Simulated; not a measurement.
# 1T-IrS2 monolayer in a perpendicular field, part 3 of 3

What dipole does a perpendicular field induce in the 1T-IrS2 monolayer? A positive field points along +c.

Plane-wave DFT, PBE-D3(BJ), built-in PAW (the session's first sound run).

So far. Step 6 (Atoms held, field 0.5 V/Å): The dipole is 0.135 e·Å. Step 7 (Single point, field -0.3 V/Å): The dipole is -0.0806 e·Å.

## 8. Response, atoms held

This step: plane-wave DFT, PBE-D3(BJ), built-in PAW; response to a field along the normal, atoms held.

The dipoles give the slope, and the difference of two potentials shows where the field is screened.

This step gave:

| Property | Result |
| --- | --- |
| equivalent conductor thickness p/(ε₀AE) | 4.504 Å |
| distance between the outer atoms | 2.419 Å |

Dipole of the cell against applied field:

```
applied field (V/Å)  dipole of the cell (e·Å)
             -0.300                   -0.0806
             -0.100                   -0.0269
              0.000                         0
              0.100                    0.0269
              0.500                     0.135
```

Local field over the applied field, running mean. From the potentials at -0.1 and 0.1 V/Å; running mean over 2.5 Å. Local field over applied field against z:

```
z (Å)  local field over applied field
 4.11                           1.000
 4.54                           0.999
 4.96                           0.997
 5.39                           0.992
 5.81                           0.981
 6.24                           0.954
 6.66                           0.897
 7.09                           0.795
 7.52                           0.653
 7.94                           0.504
 8.37                           0.355
 8.79                           0.216
 9.22                           0.110
 9.64                          0.0523
10.07                          0.0394
10.35                          0.0394
10.78                          0.0523
11.20                           0.110
11.63                           0.216
12.05                           0.355
12.48                           0.504
12.90                           0.653
13.33                           0.795
13.75                           0.897
14.18                           0.954
14.61                           0.981
15.03                           0.992
15.46                           0.997
15.88                           0.999
16.31                           1.000
```

Electrons, planar mean, per unit field. Table of induced electron density by z:

```
z (Å)  induced electron density (e/Å³ per V/Å)
  4.5                                   4.3e-6
  5.0                                   1.4e-5
  5.5                                   4.3e-5
  6.0                                   1.3e-4
  6.5                                   3.7e-4
  7.0                                   9.9e-4
  7.5                                  0.00233
  8.0                                  0.00385
  8.5                                  0.00237
  9.0                                   7.3e-5
  9.5                                   8.9e-4
 10.0                                  -8.2e-5
 10.5                                   8.0e-5
 11.0                                  -9.2e-4
 11.5                                  -3.3e-5
 12.0                                 -0.00289
 12.5                                 -0.00371
 13.0                                 -0.00206
 13.5                                  -8.4e-4
 14.0                                  -3.1e-4
 14.5                                  -1.1e-4
 15.0                                  -3.6e-5
 15.5                                  -1.1e-5
 16.0                                  -3.5e-6
```

By hand: between -0.1 and 0.1 V/Å the dipole changes by 0.05374 e·Å, a slope of 0.2687 e·Å²/V. A perfect conductor of thickness t has p = ε₀AEt, so t = 180.95 × 0.2687 / 10.794 = 4.50 Å (e/ε₀ = 180.95 V·Å, A in Å²).

The induced dipole is that of a conductor 4.50 Å thick.

## 9. Varying the input

This step: plane-wave DFT, PBE-D3(BJ), built-in PAW.

An input spoilt on purpose, to show how the run answers: it repeats the earlier run at 0.1 V/Å with efield.axis from 3 to 2, and scf.max_iter set to 50.

input.yaml

```yaml
crystal:
  lattice:
    - [3.5303758464, 0.0, 0.0]
    - [-1.7651879232, 3.0573951679, 0.0]
    - [0.0, 0.0, 20.4186628993]
  atoms:
    - { symbol: S, position: [0.6666666667, 0.3333333333, 0.4407732301] }
    - { symbol: Ir, position: [0.0, 0.0, 0.5] }
    - { symbol: S, position: [0.3333333333, 0.6666666667, 0.5592267699] }
kpoints:
  mp_grid: { grid: [18, 18, 1] }
  band_path:
    path: [[0, 0, 0], [0.5, 0, 0], [0.33333333, 0.33333333, 0], [0, 0, 0]]
    npoints: 16
hamiltonian:
  xc: pbe
  dispersion: d3bj
scf:
  occupations: { method: fermi_dirac, width: 0.05 }
  convergence: { dr2_threshold: 1.0e-10 }
  max_iter: 50
efield:
  axis: 2
  dipole_correction: true
  ramp_position: 0.9388
  ramp_width: 0.1224
  amplitude: 0.1
output:
  write_potential: true
  write_density: true
  volumetric_format: npy
```

Run with:

```console
$ dft run input.yaml --threads 2 --pin off --max-ram 3072MiB --backend cpu --events-out ev --progress --plain --runs-dir out
```

Numbers of over 12 decimals in the logs are rounded to 6 here.

Output:

```text
Engine: dft, x86_64-unknown-linux-gnu
Pseudopotentials: kind: paw
Pseudopotential: S, paw, valence charge 6, recommended cutoff 420 eV (normal), S.paw
Pseudopotential: Ir, paw, valence charge 17, recommended cutoff 420 eV (normal), Ir.paw
Functional definition: PBE
  parameter kappa = 0.804
  parameter beta = 0.066725
  exchange = pbe_x(kappa = kappa, mu = beta*pi^2/3)
  correlation = pbe_c(beta = beta)
Crystal: 3 atoms, lattice volume = 220.394 Å³
Basis set: ecut = 420 eV, 4311 PW (Γ)
Bands: 19, of which v1, the nominal top of the filled ones, is band 15 counted from 1 (14 counted from 0)
Symmetry: 2 space group operations
k-points: 91 of 324 (time reversal used)
Non-local potential: S, projectors of the file, l = 0: 2, l = 1: 2, l = 2: 2
Non-local potential: Ir, projectors of the file, l = 0: 3, l = 1: 2, l = 2: 2, l = 3: 1
PAW form: soft (Blöchl's): semilocal exchange-correlation on the pseudo side does not see the compensation charge
PAW one-centre angular grid: S, 110 points (default); XC on 64 Gauss nodes
PAW one-centre angular grid: Ir, 590 points (default); XC on 64 Gauss nodes
Initial density: superposition of atomic densities (neutral atoms: chi_scale 0, normalization atom, screened)
Initial wavefunctions: pseudopotential atomic-orbital guess
Functional: x = pbe(κ = 0.804, μ = 0.219515), c = pbe(β = 0.066725)
Error: efield: ion 1 (Ir) at fractional coordinate 0.0000 along the field axis lies inside the sawtooth ramp with 2 of the planes that the density is read on at each end, [0.8555, 0.1445] — the ramp must sit in vacuum (an ion there feels the fictitious reversed slope); set or move the ramp (efield.ramp_position / ramp_width) or move the geometry
```

The job ended after 1 s (2 threads of AMD EPYC 7B13 (Zen 3), shared host; peak memory 0.41 GiB).

The input was rejected at the start.

The program's message: “Error: efield: ion 1 (Ir) at fractional coordinate 0.0000 along the field axis lies inside the sawtooth ramp with 2 of the planes that the density is read on at each end, [0.8555, 0.1445] — the ramp m …”

The fault put into the input: the field along an axis without vacuum.

## 10. A changed input

This step: plane-wave DFT, PBE-D3(BJ), built-in PAW, but for the change named below.

Another changed input: it repeats the earlier run at 0.1 V/Å with accuracy to medium, scf.occupations.width from 0.05 to 0.15 and magnetization to spin_polarized: true.

input.yaml, the sections that differ from step 9:

```yaml
crystal:
  lattice:
    - [3.5303758464, 0.0, 0.0]
    - [-1.7651879232, 3.0573951679, 0.0]
    - [0.0, 0.0, 20.4186628993]
  atoms:
    - { symbol: S, position: [0.6666666667, 0.3333333333, 0.4407732301], spin: 2.0 }
    - { symbol: Ir, position: [0.0, 0.0, 0.5], spin: 2.0 }
    - { symbol: S, position: [0.3333333333, 0.6666666667, 0.5592267699], spin: 3.0 }
scf:
  occupations: { method: fermi_dirac, width: 0.15 }
  convergence: { dr2_threshold: 1.0e-10 }
efield:
  axis: 3
  dipole_correction: true
  ramp_position: 0.9388
  ramp_width: 0.1224
  amplitude: 0.1
accuracy: medium
magnetization:
  spin_polarized: true
# kpoints, hamiltonian, output: as in step 9
```

Output:

```text
Warning: where an SCF of this run starts from atoms to list the orders of its open shells, S (site 2, from 0) starts with 2.00 μB on its 3p shell, in the place of the 3.00 μB that the deck gives it: its open shells can hold no more by Hund's first rule. To start from spheres of the given moment, type scf.initial_density.shell_occupations: []
band count auto-derived: 23 (N_el = 29.0; filled up to band 15; 22 by the electrons, moments and atoms)
[...]
Crystal: 3 atoms, lattice volume = 220.394 Å³
Basis set: ecut = 420 eV, 4311 PW (Γ)
Bands: 23, of which v1, the nominal top of the filled ones, is band 15 counted from 1 (14 counted from 0)
Symmetry: 6 space group operations
k-points: 37 of 324 (time reversal used)
[...]
Starting moments: Σ|m| = 7 μB on 3 of 3 sites
[...]
SCF iter   2: F=—  HF=-13740.811572 eV  |F-HF|=—  |Δ(HF+E_count)|=   3.69e-1  Δρ=2.41e-2 (↑2.41e-2 ↓2.39e-2)  dr2=2.01e-1  dr2_m=1.03e0  M=0.562 μB ∫|m|=0.568 μB  β_m=0.63  ethr=1.79e-3  p=0.027 e·Å  D=2.21e-2 V/Å  ΔV_dip=-0.45 eV  dr2_dipole=3.59e-7  V_vac-E_F(+/−)=6.22/4.94 eV  ⟨swp⟩=2.3  Hψ=2555  notcnv=0  defer=15
density mixer auto → msr1: a metal under ldos (density of states about μ 1.22 of a free-electron gas's, 12 screened modes)
SCF iter   3: F=—  HF=-13741.054205 eV  |F-HF|=—  |Δ(HF+E_count)|=   2.43e-1  Δρ=2.85e-3 (↑2.85e-3 ↓2.68e-3)  dr2=6.10e-3  dr2_m=1.36e-2  M=-0.014 μB ∫|m|=0.040 μB  β_m=0.67  ethr=6.94e-4  p=0.027 e·Å  D=2.23e-2 V/Å  ΔV_dip=-0.45 eV  dr2_dipole=4.07e-7  V_vac-E_F(+/−)=6.31/5.04 eV  ⟨swp⟩=2.6  Hψ=3337  notcnv=0  defer=35
[...]
SCF iter  11: F=-13741.034061 eV  HF=-13741.034061 eV  |F-HF|=3.64e-12  |Δ(HF+E_count)|=  1.09e-10  Δρ=5.75e-8 (↑4.77e-8 ↓5.75e-8)  dr2=3.14e-11  dr2_m=1.68e-12  M=0.000 μB ∫|m|=0.000 μB  ethr=1.00e-12  p=0.027 e·Å  D=2.19e-2 V/Å  ΔV_dip=-0.45 eV  dr2_dipole=1.05e-12  V_vac-E_F(+/−)=6.42/5.14 eV  ⟨swp⟩=8.4  Hψ=7187  notcnv=0
SCF 1 converged in 11 iterations: F = -13741.034061 eV  dr2 = 3.14e-11
[...]
SCF converged after 11 iterations
Magnetization: 0.0000 μB (14.5000 up, 14.5000 down)
Absolute magnetization: 0.0000 μB (∫|ρ↑−ρ↓|, with the PAW one-centre terms)
[...]
Per-site moments (μB) at R_I (Å): [(3.7627583417736834e-7, 0.977634), (1.222057757009787e-6, 0.977634), (3.924654028651595e-7, 0.977634)]
Free energy (F): -13741.034061 eV
[...]
Internal energy: -13740.828668 eV  (E = F + TS)
E sigma→0 (E₀):  -13740.931365 eV
Entropy (-TS):   -0.205393 eV (-68.464 meV/atom)
Fermi energy:    -1.762181 eV
Dipole field:    D = 0.021946 V/Å  (p = 0.026730 e·Å, saw-weighted, corrected)
Work function:   not extracted (applied field tilts the vacuum); planar V_es + V_field profile in the machine report
[...]
--- Band table (eV; the first three rows and the last of 74) ---
  k-point 0 ↑: bands = [... 11 lower, -2.9152, -2.4152, -2.4152, -2.1085, 1.9124, 1.9124, 3.1819, 3.5987, ... 4 higher]
  k-point 1 ↑: bands = [... 11 lower, -2.8409, -2.6990, -2.3419, -1.8641, 1.6729, 1.8465, 3.2541, 3.6931, ... 4 higher]
  k-point 2 ↑: bands = [... 11 lower, -3.0355, -2.6445, -2.1807, -1.6161, 1.1680, 1.6858, 3.4497, 3.9087, ... 4 higher]
  k-point 36 ↓: bands = [... 11 lower, -4.4035, -3.6604, -1.9994, -1.9928, 0.8326, 0.8418, 5.2953, 6.9468, ... 4 higher]
```

Wall time 30 s (2 threads); peak memory 0.74 GiB; 57 s of CPU time.

This step gave:

| Quantity | Value |
| --- | --- |
| energy at zero smearing | -13740.9314 eV |
| dipole along the normal | 0.02673 e·Å |

Deep bands are left out, so band numbers here count from the lowest band kept and differ from the log's. The electronic bands at the labelled points (eV, zero at the Fermi level; # counts the bands kept):

```
  point  up #6  up #7  up #8  up #9  down #6  down #7  down #8  down #9
      Γ  -1.15  -0.65  -0.65  -0.35    -1.15    -0.65    -0.65    -0.35
halfway  -1.70  -0.65  -0.28   0.18    -1.70    -0.65    -0.28     0.18
      M  -1.82  -1.54  -1.37  -1.15    -1.82    -1.54    -1.37    -1.15
halfway  -2.23  -1.63  -0.82  -0.38    -2.23    -1.63    -0.82    -0.38
      K  -2.64  -1.90  -0.24  -0.23    -2.64    -1.90    -0.24    -0.23
halfway  -1.53  -0.97  -0.09   0.06    -1.53    -0.97    -0.09     0.06
      Γ  -1.15  -0.65  -0.65  -0.35    -1.15    -0.65    -0.65    -0.35
```

```
                     quantity  this run  earlier run  difference
dipole along the normal (e·Å)   0.02673      0.02687     -1.4e-4
```

It moves by -0.000138 e·Å.

Of the bands kept, 2 cross the Fermi level on this path, both spins counted.

## 11. Outcome

| Item | Value |
| --- | --- |
| gap without field | none |
| work function, upper face | 5.81 eV |
| equivalent conductor thickness, atoms held | 4.50 Å |

What this shows: The induced dipole equals that of a perfect conductor 4.50 Å thick, while the outer atoms lie 2.42 Å apart. There is no gap over 0.03 eV, with or without the field. The first relaxation ran with spin and lost its moment, and the later runs have none; other magnetic states were not tried. Spin-orbit coupling is left out, which matters for the bands of elements this heavy.

[Logs are printed without paths, hosts, clocks, repeated set-up lines and the standing remarks that a program may print on its own settings, such as how far it seeks lower states.]

[Hosts, paths, dates, database ids (printed as entryN), source tags and the programs' standing remarks are cut or masked in the printed files.]

[Maps of the electrostatic potential energy from the program leave out the sawtooth potential of an applied field or a dipole correction, so their vacuum need not be flat; planar profiles and work functions include it.]
